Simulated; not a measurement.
**Sensitivity of the G0W0 gap of YAs (honeycomb monolayer)**

Aim: change settings of a G0W0 run on YAs (honeycomb monolayer) and see what moves.

Calculated with an electronic-structure code; G0W0 on PBE, plane waves, PAW.

In doubt: GW ran without a cut-off Coulomb interaction for the vacuum (step 4), so the values of those runs are not to be relied on.

### Step 1. Starting point

The cell holds 2 atoms: 1 Y and 1 As. Its edges and angles: a = 4.699 Å, b = 4.699 Å, c = 23.200 Å, α = 90.0°, β = 90.0°, γ = 120.0°. Vacuum lies along c.

Structure file:

```
Y As
1.0
     4.69854    0.00000    0.00000
    -2.34927    4.06905    0.00000
     0.00000    0.00000   23.20000
Y As
1 1
Direct
  0.33333 0.66667 0.49997
  0.66667 0.33333 0.50003
```

The structure was relaxed with PBE. The runs that relaxed it are not among those shown. The default PAW set here is soft_2. Its files were made with PBE. The Coulomb interaction is cut off across the vacuum.

### Step 2. The base run: 3×3×1 mesh, 274 empty bands, screening to 42 eV

Now the one-shot GW correction: screening in the RPA, then the self-energy of the levels asked for.

input.yaml reads:

```yaml
crystal:
  lattice:
    - [4.6985374882, 0.0, 0.0]
    - [-2.3492687441, 4.0690528254, 0.0]
    - [0.0, 0.0, 23.2]
  atoms:
    - { symbol: "Y", position: [0.3333333333, 0.6666666667, 0.4999703186] }
    - { symbol: As, position: [0.6666666667, 0.3333333333, 0.5000296814] }
  periodic: [true, true, false]
kpoints:
  mp_grid: { grid: [3, 3, 1] }
hamiltonian:
  xc: pbe
scf:
  occupations: { method: fixed }
gw:
  n_empty_bands: 274
  ecut_chi: 42.0
  qp_bands: [v2, c2]
  qp_kpoints: band_edges
  screening: { model: contour_deformation }
```

Started as:

```bash
> dft run input.yaml --threads 8 --pin off --max-ram 13824MiB --backend cpu --events-out ev --progress --plain --runs-dir out
```

Numbers of over 12 decimals in the logs are rounded to 6 here.

The log of the run:

```text
Engine: dft, aarch64-unknown-linux-gnu
Pseudopotentials: kind: paw
Pseudopotential: Y, paw, valence charge 11, recommended cutoff 420 eV (normal), Y.paw
Pseudopotential: As, paw, valence charge 15, recommended cutoff 420 eV (normal), As.paw
Functional definition: PBE
  parameter kappa = 0.804
  parameter beta = 0.066725
  exchange = pbe_x(kappa = kappa, mu = beta*pi^2/3)
  correlation = pbe_c(beta = beta)
Crystal: 2 atoms, lattice volume = 443.551 Å³
Basis set: ecut = 420 eV, 8675 PW (Γ)
Bands: 17, of which v1, the nominal top of the filled ones, is band 13 counted from 1 (12 counted from 0)
Symmetry: 6 space group operations
Space group: P3m1 (ITA 156), of the structure as read, at distance tolerance 7.6e-5 Å
k-points: 3 of 9 (time reversal used)
Non-local potential: Y, projectors of the file, l = 0: 3, l = 1: 2, l = 2: 2, l = 3: 1
Non-local potential: As, projectors of the file, l = 0: 2, l = 1: 2, l = 2: 3, l = 3: 1
PAW form: soft (Blöchl's): semilocal exchange-correlation on the pseudo side does not see the compensation charge
PAW one-centre angular grid: Y, 590 points (default); XC on 64 Gauss nodes
PAW one-centre angular grid: As, 590 points (default); XC on 64 Gauss nodes
Initial density: superposition of atomic densities (neutral atoms: chi_scale 0, normalization atom), corrected by the library's trained network
Initial wavefunctions: pseudopotential atomic-orbital guess
Functional: x = pbe(κ = 0.804, μ = 0.219515), c = pbe(β = 0.066725)
SCF iter   1: F=—  HF=-8705.593686 eV  |F-HF|=—  |Δ(HF+E_count)|=         —  Δρ=1.03e-3  dr2=5.47e-3  ethr=1.77e-3  ⟨swp⟩=5.7  Hψ=256  notcnv=0  defer=6
preconditioner: auto → Resta (q_TF=auto, 1.700 Å⁻¹)  ε∞=1.8  [insulator: Δε(μ)=1.932 eV  Ē_g=5.550 eV  n_scr=42 (ndim 8)  ℏωp=5.0 eV  f_vac=0.786  ε∞_Penn≈1.8  vacuum switching on, ρ_ref=2.2e-3 e/Å³]
SCF iter   2: F=—  HF=-8705.593118 eV  |F-HF|=—  |Δ(HF+E_count)|=   5.68e-4  Δρ=4.54e-4  dr2=1.07e-3  ethr=2.10e-5  ⟨swp⟩=4.0  Hψ=124  notcnv=0  defer=5
SCF iter   3: F=—  HF=-8705.593621 eV  |F-HF|=—  |Δ(HF+E_count)|=   5.03e-4  Δρ=6.37e-5  dr2=1.84e-5  ethr=4.10e-6  ⟨swp⟩=3.0  Hψ=94  notcnv=0  defer=5
SCF iter   4: F=—  HF=-8705.593650 eV  |F-HF|=—  |Δ(HF+E_count)|=   2.87e-5  Δρ=1.64e-5  dr2=2.67e-6  ethr=7.09e-8  ⟨swp⟩=3.0  Hψ=77  notcnv=0  defer=5
SCF iter   5: F=—  HF=-8705.593652 eV  |F-HF|=—  |Δ(HF+E_count)|=   2.11e-6  Δρ=8.76e-6  dr2=8.65e-7  ethr=1.03e-8  ⟨swp⟩=3.7  Hψ=100  notcnv=0  defer=5
SCF iter   6: F=-8705.593652 eV  HF=-8705.593652 eV  |F-HF|=6.47e-8  |Δ(HF+E_count)|=   2.15e-7  Δρ=1.96e-6  dr2=1.81e-8  ethr=3.85e-10  ⟨swp⟩=9.0  Hψ=262  notcnv=0
SCF 1 converged in 6 iterations: F = -8705.593652 eV  dr2 = 1.81e-8
[...]
NSCF: frozen V_eff on 3 k-points
G₀W₀ screening: q 1/3
[... further progress lines ...]
NSCF: frozen V_eff on 1 k-points
SCF converged after 6 iterations
Free energy (F): -8705.593652 eV
Harris-Foulkes:  -8705.593652 eV  (|F-HF|=6.47e-8)
Internal energy: -8705.593652 eV  (E = F + TS)
E sigma→0 (E₀):  -8705.593652 eV
Fermi energy:    -4.737212 eV
--- Per-component energies (eV) ---
  E_band       = -689.558541
  E_kinetic    = 407.316191
  E_local      = -19308.499676  (includes V_loc(G=0)·N_el)
  E_nonlocal   = -621.001402
  E_hartree    = 9465.525724
  E_xc         = -251.947456
  E_vxc        = -277.380601  (∫ρ·V_xc dr)
  E_paw        = -4660.461349  (= ΣΔE_a)
  E_vpaw       = 178.951919  (= ΣTr[D̂ρ^β])
  E_aug_tail   = 0.000011  (compensation charges beyond the density's cutoff)
  E_ewald      = 6263.474304
  E_smearing   = -0.000000  (= −TS)
  E_closure    = -0.000000  (closes the sum)
  Σ components = -8705.593652   (vs F -8705.593652, Δ=0.00e0)
--- Band table (eV) ---
  k-point 0: bands = [... 9 lower, -13.3585, -5.5276, -5.5276, -4.7372, -2.8243, -1.5033, -1.5033, -0.5887]
  k-point 1: bands = [... 9 lower, -13.0054, -6.0000, -4.8491, -4.8256, -2.2473, -1.7314, -1.1645, -1.1484]
  k-point 2: bands = [... 9 lower, -12.8205, -5.7165, -4.8670, -4.8406, -2.4643, -2.4011, -1.9556, -0.2609]
--- G₀W₀: contour deformation, 6 samples at zero and on the imaginary axis and 1 off it, 9 q-points, 274 empty bands' worth ---
  eigenvalues of the whole cell's RPA ε∞ on this k-mesh (on a slab, of 1 + 4πα/V) = 1.1424, 1.9569, 1.9569; static W/v taken at q = 0 is 0.670613
  gw.qp_kpoints: band_edges: 3 of 3 stored k-points solved, in 1 pass; an edge of the gap read off the rows below is read off those points alone
    ik  band        ε_KS         Σx   Σc(E_QP)       V_xc       Z   E_QP_lin       E_QP  E_QP is
     0    12     -5.5276   -15.8060     1.8441   -13.3796  0.6999    -6.1264    -6.1099  root
     0    13     -4.7372   -12.1395     1.3500    -9.8917  0.7366    -5.6654    -5.6351  root
     0    14     -2.8243    -3.7743    -3.2027    -7.6319  0.7607    -2.1535    -2.1695  root
     0    15     -1.5033    -7.8074    -4.6307   -13.5671  0.6926    -0.2901    -0.3742  root
     1    12     -4.8491   -12.8273     1.2002   -10.8445  0.7246    -5.6549    -5.6316  root
     1    13     -4.8256   -15.8946     1.5652   -13.7490  0.7229    -5.4178    -5.4060  root
     1    14     -2.2473    -4.8299    -3.9271    -9.6052  0.7272    -1.3623    -1.3991  root
     1    15     -1.7314    -7.5846    -4.3697   -13.0694  0.7037    -0.5417    -0.6164  root
     2    12     -4.8670   -14.4527     1.6935   -11.9278  0.7335    -5.7242    -5.6983  root
     2    13     -4.8406   -13.2245     1.1683   -11.3172  0.7208    -5.6001    -5.5795  root
     2    14     -2.4643    -8.7910    -3.3142   -13.2353  0.7364    -1.2876    -1.3342  root
     2    15     -2.4011    -6.5930    -3.6665   -11.2512  0.7317    -1.3693    -1.4093  root
```

Wall time 21 s (8 threads of Arm Neoverse V1, shared host); peak memory 2.3 GiB.

This step gave:

| Item | Value |
| --- | --- |
| bands summed | 287 |
| plane waves in the screening matrix | 295 |
| q-points in the mesh | 9 |
| G0W0 gap on the mesh | 3.237 eV |
| k of the valence top | 0, 0.3333, 0 |
| k of the conduction bottom | 0, 0, 0 |
| starting gap on the mesh | 1.913 eV |
| Z at the valence top | 0.7229 |
| Z at the conduction bottom | 0.7607 |
| least direct G0W0 gap on the computed points | 3.466 eV |

The gap on the mesh goes from 1.91 eV to 3.24 eV, a correction of +1.32 eV, though a band edge has moved to another state.

### Step 3. Variant: taller cell

The cell differs from the one that the last finished run ended in (c 23.200 → 35.200 Å).

input.yaml reads:

```yaml
crystal:
  lattice:
    - [4.6985374882, 0.0, 0.0]
    - [-2.3492687441, 4.0690528254, 0.0]
    - [0.0, 0.0, 35.2]
  atoms:
    - { symbol: "Y", position: [0.3333333333, 0.6666666667, 0.4999804372] }
    - { symbol: As, position: [0.6666666667, 0.3333333333, 0.5000195628] }
  periodic: [true, true, false]
kpoints:
  mp_grid: { grid: [3, 3, 1] }
hamiltonian:
  xc: pbe
scf:
  occupations: { method: fixed }
gw:
  n_empty_bands: 415
  ecut_chi: 42.0
  qp_bands: [v2, c2]
  qp_kpoints: band_edges
  screening: { model: contour_deformation }
```

The log of the run:

```text
[...]
Crystal: 2 atoms, lattice volume = 672.975 Å³
Basis set: ecut = 420 eV, 13119 PW (Γ)
Bands: 17, of which v1, the nominal top of the filled ones, is band 13 counted from 1 (12 counted from 0)
[... 1 set-up line as in the run before ...]
[...]
k-points: 3 of 9 (time reversal used)
[...]
SCF iter   1: F=—  HF=-8705.593385 eV  |F-HF|=—  |Δ(HF+E_count)|=         —  Δρ=8.30e-4  dr2=5.34e-3  ethr=1.77e-3  ⟨swp⟩=5.3  Hψ=249  notcnv=0  defer=5
[...]
SCF iter   6: F=-8705.593643 eV  HF=-8705.593643 eV  |F-HF|=7.76e-8  |Δ(HF+E_count)|=   3.99e-7  Δρ=2.21e-6  dr2=4.52e-8  ethr=3.85e-10  ⟨swp⟩=13.0  Hψ=248  notcnv=0
SCF 1 converged in 6 iterations: F = -8705.593643 eV  dr2 = 4.52e-8
[...]
NSCF: frozen V_eff on 3 k-points
WARN: eigensolver did not converge (k=0): 2 band(s) unlocked after 6 eigensolves, warm-restarted (20 sweeps on the last) at ethr=4.89e-12 eV (storage-precision floor; scheduled 1.00e-12 eV) (lowest unlocked band 431, counted from 0; max residual 8.47e-3 eV among the unlocked bands, 8.47e-3 eV over every band; other slots of this pass that fall short are told together in one closing line; warning suppressed until the next SCF loop or pass starts)
G₀W₀ screening: q 1/3
[... further progress lines ...]
[...]
SCF converged after 6 iterations
Free energy (F): -8705.593643 eV
[...]
Internal energy: -8705.593643 eV  (E = F + TS)
E sigma→0 (E₀):  -8705.593643 eV
Fermi energy:    -4.737214 eV
[...]
--- Band table (eV) ---
  k-point 0: bands = [... 9 lower, -13.3585, -5.5276, -5.5276, -4.7372, -2.8243, -1.5032, -1.5032, -0.5889]
  k-point 1: bands = [... 9 lower, -13.0055, -6.0000, -4.8491, -4.8256, -2.2472, -1.7314, -1.1645, -1.1483]
  k-point 2: bands = [... 9 lower, -12.8205, -5.7166, -4.8670, -4.8406, -2.4643, -2.4010, -1.9556, -0.2609]
[...]
band pass: the eigensolver left bands unlocked in 1 slot; of largest residual, k=0: 1 band unlocked, the lowest band 432 (counted from 1), max residual 1.71e-3 eV over all its bands; `*` marks the rows of those k-points, and any row can be off: every row's sums read bands of every k-point
[...]
0    12     -5.5276   -15.8060     1.8463   -13.3796  0.7001    -6.1240    -6.1077  root *
     0    13     -4.7372   -12.1396     1.3493    -9.8917  0.7367    -5.6662    -5.6358  root *
     0    14     -2.8243    -3.7744    -3.2076    -7.6321  0.7607    -2.1584    -2.1742  root *
     0    15     -1.5032    -7.8073    -4.6323   -13.5671  0.6928    -0.2920    -0.3758  root *
     1    12     -4.8491   -12.8273     1.1995   -10.8446  0.7247    -5.6557    -5.6324  root
     1    13     -4.8256   -15.8947     1.5677   -13.7490  0.7232    -5.4153    -5.4036  root
     1    14     -2.2472    -4.8300    -3.9318    -9.6054  0.7272    -1.3674    -1.4037  root
     1    15     -1.7314    -7.5846    -4.3714   -13.0693  0.7039    -0.5437    -0.6181  root
     2    12     -4.8670   -14.4527     1.6953   -11.9278  0.7336    -5.7223    -5.6965  root
     2    13     -4.8406   -13.2245     1.1678   -11.3172  0.7210    -5.6007    -5.5801  root
     2    14     -2.4643    -8.7910    -3.3129   -13.2352  0.7366    -1.2862    -1.3330  root
     2    15     -2.4010    -6.5930    -3.6688   -11.2512  0.7318    -1.3719    -1.4117  root
```

It took 52 s on 8 threads; peak memory 4.7 GiB.

The G0W0 gap on the mesh is 3.229 eV.

Against the base:

```
        setting  base  variant
    empty bands   274      415
cell height (Å)  23.2     35.2
```

```
                                    quantity  variant   base
                    starting gap on the mesh    1.913  1.913
                        G0W0 gap on the mesh    3.229  3.237
least direct G0W0 gap on the computed points    3.462  3.466
                        Z at the valence top    0.723  0.723
                  Z at the conduction bottom    0.761  0.761
```

### Step 4. Variant: repeated sheets, Coulomb interaction not cut

The cell differs from the one that the last finished run ended in (c 35.200 → 16.000 Å).

input.yaml reads:

```yaml
crystal:
  lattice:
    - [4.6985374882, 0.0, 0.0]
    - [-2.3492687441, 4.0690528254, 0.0]
    - [0.0, 0.0, 16.0]
  atoms:
    - { symbol: "Y", position: [0.3333333333, 0.6666666667, 0.4999569619] }
    - { symbol: As, position: [0.6666666667, 0.3333333333, 0.5000430381] }
  periodic: [true, true, true]
kpoints:
  mp_grid: { grid: [3, 3, 1] }
hamiltonian:
  xc: pbe
scf:
  occupations: { method: fixed }
gw:
  n_empty_bands: 189
  ecut_chi: 42.0
  qp_bands: [v2, c2]
  qp_kpoints: band_edges
  screening: { model: contour_deformation }
```

The log of the run:

```text
[...]
Crystal: 2 atoms, lattice volume = 305.898 Å³
Basis set: ecut = 420 eV, 5951 PW (Γ)
Bands: 17, of which v1, the nominal top of the filled ones, is band 13 counted from 1 (12 counted from 0)
[... 1 set-up line as in the run before ...]
[...]
k-points: 3 of 9 (time reversal used)
[...]
SCF iter   1: F=—  HF=-8705.592616 eV  |F-HF|=—  |Δ(HF+E_count)|=         —  Δρ=1.27e-3  dr2=5.83e-3  ethr=1.77e-3  ⟨swp⟩=4.7  Hψ=219  notcnv=0  defer=5
[...]
SCF iter   6: F=-8705.593660 eV  HF=-8705.593660 eV  |F-HF|=4.88e-8  |Δ(HF+E_count)|=   2.23e-7  Δρ=3.59e-6  dr2=3.33e-8  ethr=3.85e-10  ⟨swp⟩=6.7  Hψ=215  notcnv=0
SCF 1 converged in 6 iterations: F = -8705.593660 eV  dr2 = 3.33e-8
[...]
G₀W₀ screening: q 1/3
[... further progress lines ...]
[...]
SCF converged after 6 iterations
Free energy (F): -8705.593660 eV
[...]
Internal energy: -8705.593660 eV  (E = F + TS)
E sigma→0 (E₀):  -8705.593660 eV
Fermi energy:    -2.380905 eV
[...]
--- Band table (eV) ---
  k-point 0: bands = [... 9 lower, -11.0021, -3.1712, -3.1712, -2.3809, -0.4684, 0.8530, 0.8530, 1.7655]
  k-point 1: bands = [... 9 lower, -10.6491, -3.6437, -2.4928, -2.4692, 0.1089, 0.6249, 1.1918, 1.2082]
  k-point 2: bands = [... 9 lower, -10.4641, -3.3602, -2.5107, -2.4843, -0.1080, -0.0448, 0.4006, 2.0954]
[...]
bands read: the sum over 202 bands ends inside a degenerate multiplet in 1 slot, whose members it reads at an even weight; the widest, k=0: bands 202 to 203 (counted from 1) at 1/2 each
[...]
0    12     -3.1712   -15.8275     1.9368   -13.3796  0.6954    -3.6948    -3.6824  root
     0    13     -2.3809   -12.2396     1.4801    -9.8917  0.7311    -3.2774    -3.2487  root
     0    14     -0.4684    -3.7085    -3.2925    -7.6281  0.7546     0.1736     0.1587  root
     0    15      0.8530    -7.7985    -4.6802   -13.5671  0.6880     2.0189     1.9415  root
     1    12     -2.4928   -12.8981     1.3180   -10.8445  0.7193    -3.2490    -3.2284  root
     1    13     -2.4692   -15.9173     1.6626   -13.7490  0.7182    -2.9839    -2.9749  root
     1    14      0.1089    -4.8017    -3.9959    -9.6036  0.7217     0.9480     0.9148  root
     1    15      0.6249    -7.5730    -4.4223   -13.0693  0.6990     1.7671     1.6989  root
     2    12     -2.5107   -14.4884     1.7961   -11.9277  0.7285    -3.2970    -3.2752  root
     2    13     -2.4843   -13.2850     1.2819   -11.3172  0.7157    -3.1880    -3.1703  root
     2    14     -0.1080    -8.7920    -3.3661   -13.2353  0.7316     1.0116     0.9692  root
     2    15     -0.0448    -6.5712    -3.7312   -11.2512  0.7264     0.9409     0.9040  root
```

Wall time 7 s (8 threads); peak memory 1.2 GiB; 43 s of CPU time.

Against the base:

```
        setting               base  variant
    empty bands                274      189
cell height (Å)               23.2     16.0
Coulomb cut-off  across the vacuum     none
```

```
                                    quantity  variant   base
                    starting gap on the mesh    1.913  1.913
                        G0W0 gap on the mesh    3.134  3.237
least direct G0W0 gap on the computed points    3.407  3.466
                        Z at the valence top    0.718  0.723
                  Z at the conduction bottom    0.755  0.761
```

### Step 5. Summary of results

```
base                                         : 3.24 eV, 21 s
taller cell                                  : 3.23 eV, 52 s
repeated sheets, Coulomb interaction not cut : 3.13 eV, 7 s
```

What this shows: Taller cell: the gap moves by −0.01 eV and the time by a factor of 2.5. The variant differs from the base in empty bands and cell height together, so the change can't be laid to one of them. Repeated sheets, Coulomb interaction not cut: the gap moves by −0.10 eV and the time by a factor of 0.34; such settings are too crude to quote. The variant differs from the base in empty bands, cell height and Coulomb cut-off together, so the change can't be laid to one of them. All runs here use a coarse mesh and modest cutoffs; they test settings and are not final values. The mesh in the plane is coarse for a sheet; gap and any exciton binding can still move on denser ones. The many-body steps are scalar-relativistic: spin-orbit coupling is not in them.

[Paths, hosts, dates, memory and timing lines, banners, echoed tables and standing remarks are left out of the program output.]

[Logs are printed without paths, hosts, clocks, repeated set-up lines and the standing remarks that a program may print on its own settings, such as how far it seeks lower states.]

[Runs of the session that timed out or met a known fault of the program may be left out.]

[Cells called generated may have been cut or substituted from an entry of the Crystallography Open Database or the Materials Project.]

[Hosts, paths, dates, database ids (printed as entryN), source tags and the programs' standing remarks are cut or masked in the printed files.]
